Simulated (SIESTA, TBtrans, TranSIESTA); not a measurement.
# 5 layers of V in Fe(110), on the host's in-plane sites: electron transport, part 4 of 4

How much does the conductance of 5 layers of V in Fe(110), on the host's in-plane sites change when one lead's moments are turned? The current runs along the third cell vector; the first and last atoms are layers of the leads.

SIESTA 5.4.2, TranSIESTA 5.4.2 and TBtrans 5.4.2; LDA, numerical atomic orbitals (SZP), PseudoDojo norm-conserving files converted to PSML; Green functions with half-infinite leads (the session's first sound run).

So far, conductance (G₀): step 4 (transmission at zero bias, case parallel) 0.322.

## Step 6: Self-consistent junction, 0 V, case antiparallel

This step: LDA, numerical atomic orbitals (SZP), PseudoDojo norm-conserving files converted to PSML; open system by non-equilibrium Green functions (TranSIESTA 5.4.2).

System of this step: 5 layers of V in Fe(110), on the host's in-plane sites, antiparallel. The cell holds 18 atoms: 13 Fe and 5 V. Its edges and angles: a = 2.830 Å, b = 2.451 Å, c = 37.815 Å, α = 90.0°, β = 90.0°, γ = 54.7°. Regions: left electrode layer, 4 atoms (4 Fe); scattering region, 10 atoms (5 Fe and 5 V); right electrode layer, 4 atoms (4 Fe). The structure's axis is c.

Changed here: antiparallel.

Contents of DEV.fdf:

```
SystemLabel DEV
NumberOfAtoms 18
NumberOfSpecies 2
%block ChemicalSpeciesLabel
  1 26 Fe
  2 23 V
%endblock ChemicalSpeciesLabel
LatticeConstant 1.0 Ang
%block LatticeVectors
  2.830000 0.000000 0.000000
  1.415000 2.001112 0.000000
  0.000000 0.000000 37.814831
%endblock LatticeVectors
AtomicCoordinatesFormat Ang
%block AtomicCoordinatesAndAtomicSpecies
  0.000000 0.000000 1.000556 1
  1.415000 0.000000 3.001668 1
  0.000000 0.000000 5.002780 1
  1.415000 0.000000 7.003893 1
  0.000000 0.000000 9.005005 1
  1.415000 0.000000 11.006117 1
  0.000000 0.000000 13.186710 2
  1.415000 0.000000 15.546785 2
  0.000000 0.000000 17.906859 2
  1.415000 0.000000 20.266934 2
  0.000000 0.000000 22.627008 2
  1.415000 0.000000 24.807601 1
  0.000000 0.000000 26.808713 1
  1.415000 0.000000 28.809826 1
  0.000000 0.000000 30.810938 1
  1.415000 0.000000 32.812050 1
  0.000000 0.000000 34.813162 1
  1.415000 0.000000 36.814274 1
%endblock AtomicCoordinatesAndAtomicSpecies
%block DM.InitSpin
  1 2.50
  2 2.50
  3 2.50
  4 2.50
  5 2.50
  6 2.50
  12 -2.50
  13 -2.50
  14 -2.50
  15 -2.50
  16 -2.50
  17 -2.50
  18 -2.50
%endblock DM.InitSpin
XC.Functional LDA
XC.Authors PW92
PAO.BasisSize SZP
PAO.EnergyShift 0.01 Ry
PAO.SplitNorm 0.15
Mesh.Cutoff 300 Ry
ElectronicTemperature 300 K
Spin polarized
MaxSCFIterations 200
SCF.MustConverge true
SCF.DM.Tolerance 0.002
SCF.H.Tolerance 0.03 eV
TS.SCF.DM.Tolerance 0.0001
TS.SCF.H.Tolerance 2.205e-04 Ry
SCF.Mixer.Method Pulay
SCF.Mixer.Weight 0.05
SCF.Mixer.History 10
WriteMullikenPop 1
%block kgrid.MonkhorstPack
  10 0 0 0.0
  0 10 0 0.0
  0 0 2 0.0
%endblock kgrid.MonkhorstPack
%block TS.Elecs
  Left
  Right
%endblock TS.Elecs
%block TS.Elec.Left
  HS ELEC.TSHS
  DM-init bulk
  chemical-potential Left
  semi-inf-direction -A3
  electrode-position 1
  bulk true
  Eta 0.0001 eV
  Out-of-core true
  tbt.Out-of-core false
%endblock TS.Elec.Left
%block TS.Elec.Right
  HS ELECR.TSHS
  DM-init bulk
  chemical-potential Right
  semi-inf-direction +A3
  electrode-position end -1
  bulk true
  Eta 0.0001 eV
  Out-of-core true
  tbt.Out-of-core false
%endblock TS.Elec.Right
%block TS.ChemPots
  Left
  Right
%endblock TS.ChemPots
%block TS.ChemPot.Left
  mu V/2
  contour.eq
    begin
      C-Left
      T-Left
    end
%endblock TS.ChemPot.Left
%block TS.Contour.C-Left
  part circle
  from -110.0 eV + V/2 to -10 kT + V/2
  points 40
  method g-legendre
%endblock TS.Contour.C-Left
%block TS.Contour.T-Left
  part tail
  from prev to inf
  points 10
  method g-fermi
%endblock TS.Contour.T-Left
%block TS.ChemPot.Right
  mu -V/2
  contour.eq
    begin
      C-Right
      T-Right
    end
%endblock TS.ChemPot.Right
%block TS.Contour.C-Right
  part circle
  from -110.0 eV - V/2 to -10 kT - V/2
  points 40
  method g-legendre
%endblock TS.Contour.C-Right
%block TS.Contour.T-Right
  part tail
  from prev to inf
  points 10
  method g-fermi
%endblock TS.Contour.T-Right
TS.Elecs.Neglect.Principal true
TS.Contours.Eq.Pole 2.5 eV
%block TS.Contours.nEq
  neq
%endblock TS.Contours.nEq
%block TS.Contour.nEq.neq
  part line
  from -|V|/2 - 5 kT to |V|/2 + 5 kT
  delta 0.02 eV
  method mid-rule
%endblock TS.Contour.nEq.neq
Diag.ParallelOverK true
SaveElectrostaticPotential true
DM.UseSaveDM true
SolutionMethod transiesta
TS.Voltage 0 eV
TS.SCF.dQ.Converge false
TS.Contours.nEq.Eta 0.005 eV
```

Started as:

```sh
$ OMP_NUM_THREADS=1 mpirun -n 4 siesta DEV.fdf > antiparallel.scf0.out
```

The program printed:

```text
[...]
initatomlists: Number of atoms, orbitals, and projectors:     18   234   324
siesta: k-grid: Number of k-points = 116
ts: Voltage                                         =    0.0000 Volts
Attempting to read DM, EDM from TSDE file... Failed...
Attempting to read DM from file... Failed...
InitMesh: MESH = 30 x 24 x 400 = 288000
[...]
iscf     Eharris(eV)        E_KS(eV)     FreeEng(eV)     dDmax    Ef(eV) dHmax(eV)
[...]
ts-scf:   17   -65288.271769   -65288.270091   -65288.270091  0.000016 -4.629649  0.007794
[...]
ts-scf:   19   -65288.265797   -65288.266134   -65288.266134  0.000032 -4.629649  0.003172
ts-q:   144.773    63.759     0.242    63.759     0.244  0.173E-01 -0.212E+01
ts-scf:   20   -65288.266194   -65288.266163   -65288.266163  0.000010 -4.629649  0.001798
[...]
SCF Convergence by DM+H criterion
max |DM_out - DM_in|         :     0.0000100267
max |H_out - H_in|      (eV) :     0.0017978586
     Q(TS) - Q(dev)          :     0.0172696427
SCF cycle converged after 20 iterations
Total charge                  [Q]  :    135.45083    137.56644    273.01727
Excess charge                [dQ]  :  1.72696E-02
siesta:         Total =  -54314.975614
siesta:         Fermi =      -4.629649
Job completed
```

Elapsed: 4.8 min, on 4 MPI ranks of Arm Neoverse V2, shared host; peak memory 0.98 GiB.

Numbers from this step:

```
orbitals                         : 234
excess charge of the open region : 0.0173 e
```

Mulliken moment by atom:

```csv
atom,Mulliken moment (μB)
Fe1,2.12
Fe2,2.12
Fe3,2.12
Fe4,2.12
Fe5,2.15
Fe6,1.95
V7,-0.30
V8,-0.03
V9,0.00
V10,0.03
V11,0.30
Fe12,-1.95
Fe13,-2.14
Fe14,-2.13
Fe15,-2.12
Fe16,-2.12
Fe17,-2.12
Fe18,-2.12
```

The open region is not held to a fixed charge; it ends 0.017 electron over neutrality, which is small.

## Step 7: T(E) at 0 V, case antiparallel

This step: LDA, numerical atomic orbitals (SZP), PseudoDojo norm-conserving files converted to PSML; open system by non-equilibrium Green functions (TBtrans 5.4.2).

Contents of TBT.fdf:

```
TS.Voltage 0 eV
%block TBT.k
  18 0 0 0.0
  0 20 0 0.0
  0 0 1 0.0
%endblock TBT.k
%block TBT.Contour.line
  from -1.02 eV to 1.02 eV
  delta 0.04 eV
  method mid-rule
%endblock TBT.Contour.line
TBT.T.Bulk true
TBT.DOS.Gf true
TBT.T.Eig 0
TBT.Elecs.Eta 0.0001 eV
%include DEV.fdf
```

Started as:

```sh
$ OMP_NUM_THREADS=1 mpirun -n 4 tbtrans TBT.fdf > antiparallel.tbt0.out
```

The program printed:

```text
[set-up: chosen lines alone; mixer, timer, moment and ruler lines and repeats of a warning are left out throughout]
                           *  WELCOME TO TBtrans  *
reinit: Reading from file TBT.fdf
reinit: System Label: DEV
tbt: Number of transport k-points = 182
tbt: Electronic temperature (reference)             =  300.0000 K
tbt: No applied bias
tbt:           >> Electrodes <<
tbt: >> Left
tbt:   Chemical shift                               =    0.000000 eV
tbt:   Electronic temperature                       =  300.000000 K
[...]
Left principal cell is perfect!
 Right principal cell is perfect!
Region (10): [A]-device
  [ 5 -- 14 ]
  [ 1 -- 4 ]
  [ 5 -- 8 ]
  [ 15 -- 18 ]
  [ 11 -- 14 ]
Region (3): [TRI] device region
tbt: [memory] sum of electrode and sparse: 5.408 MB
tbt: Estimated file size of DEV.TBT_UP.nc: 8.403 MB
[...]
Currents (ensure entire Fermi function window):
Left -> Right, V [V] / I [A]:  0.00000     V /  0.00000     A
Left -> Right, V [V] / P [W]:  0.00000     V /  0.00000     W
[...]
tbt: Estimated file size of DEV.TBT_DN.nc: 8.403 MB
[...]
Currents (ensure entire Fermi function window):
Left -> Right, V [V] / I [A]:  0.00000     V /  0.00000     A
Left -> Right, V [V] / P [W]:  0.00000     V /  0.00000     W
```

Elapsed: 71 s, on 4 MPI ranks; peak memory 0.26 GiB.

This step gave:

- transmission of spin up: 0.1231
- transmission of spin down: 0.1225
- conductance: 0.1301 G₀
- conductance per area: 1.78e14 S/m²

Each spin. Table of transmission by energy, zero at the Fermi level:

```csv
energy (eV),up,down
-1.000,0.436,0.436
-0.960,0.439,0.436
-0.880,0.423,0.419
-0.840,0.400,0.395
-0.800,0.358,0.368
-0.720,0.274,0.273
-0.680,0.315,0.317
-0.640,0.306,0.304
-0.560,0.225,0.226
-0.520,0.205,0.204
-0.440,0.161,0.161
-0.400,0.152,0.153
-0.360,0.148,0.149
-0.280,0.129,0.129
-0.240,0.137,0.138
-0.200,0.135,0.136
-0.120,0.162,0.162
-0.080,0.150,0.151
-0.040,0.139,0.140
0.000,0.123,0.123
0.040,0.124,0.127
0.080,0.126,0.128
0.120,0.118,0.122
0.200,0.0812,0.0827
0.240,0.0743,0.0752
0.280,0.0741,0.0742
0.360,0.0602,0.0608
0.400,0.0562,0.0564
0.440,0.0659,0.0663
0.520,0.0698,0.0702
0.560,0.0736,0.0740
0.640,0.0837,0.0839
0.680,0.0814,0.0818
0.720,0.0910,0.0912
0.800,0.0919,0.0921
0.840,0.0987,0.0980
0.880,0.104,0.103
0.960,0.110,0.110
1.000,0.121,0.121
```

The conductance is 0.130 G0, 0.40 times that of the case parallel. Per area that is a resistance of 0.00562 Ω µm².

## Step 8: Magnetoresistance

This step: magnetoresistance from the two alignments (SIESTA post-processed).

The two alignments give the magnetoresistance, (G parallel − G antiparallel) / G antiparallel.

Numbers from this step:

- conductance, parallel: 0.3221 G₀
- conductance, antiparallel: 0.1301 G₀
- magnetoresistance: 147.6 %

## Step 9: What came out

| Item | Value |
| --- | --- |
| conductance, parallel | 0.322 G₀ |
| conductance, antiparallel | 0.130 G₀ |
| magnetoresistance | 148 % |

What this shows: Turning one lead's moments takes the conductance from 0.322 to 0.130 G0, a magnetoresistance of (0.3221 − 0.1301) / 0.1301 = 148 %. In the case parallel the junction passes 36 % of what the lead's channels allow. Its spin polarisation (up − down)/(up + down) at the Fermi level is 30 %, and it runs from 20 to 33 % within 0.08 eV. The geometry stands as built, unrelaxed. In the case antiparallel T(E), summed over spins, doesn't run one way near the Fermi level; it lies from 0.25 to 0.30 within 0.08 eV. The transverse mesh and the energy step were not refined, so the conductance is not shown to be converged. TranSIESTA warns that the electrodes have fewer than the 20 k-points along the current that it recommends. The film keeps the host's in-plane lattice and layer stacking, a strained phase that need not be stable. Moments are collinear throughout. Of the session's 8 records, 1 is not shown: repeated electrode runs and relaxations, cycles of the same form as earlier ones, some side tests of settings, or summaries that rest on unsound runs.

[Logs are printed without paths, hosts, clocks, repeated set-up lines and the standing remarks that a program may print on its own settings, such as how far it seeks lower states.]

[Hosts, paths, dates, database ids (printed as entryN), source tags and the programs' standing remarks are cut or masked in the printed files.]

[The hand estimate by Mott's formula is printed only where it lies within 25 % of the full integral.]
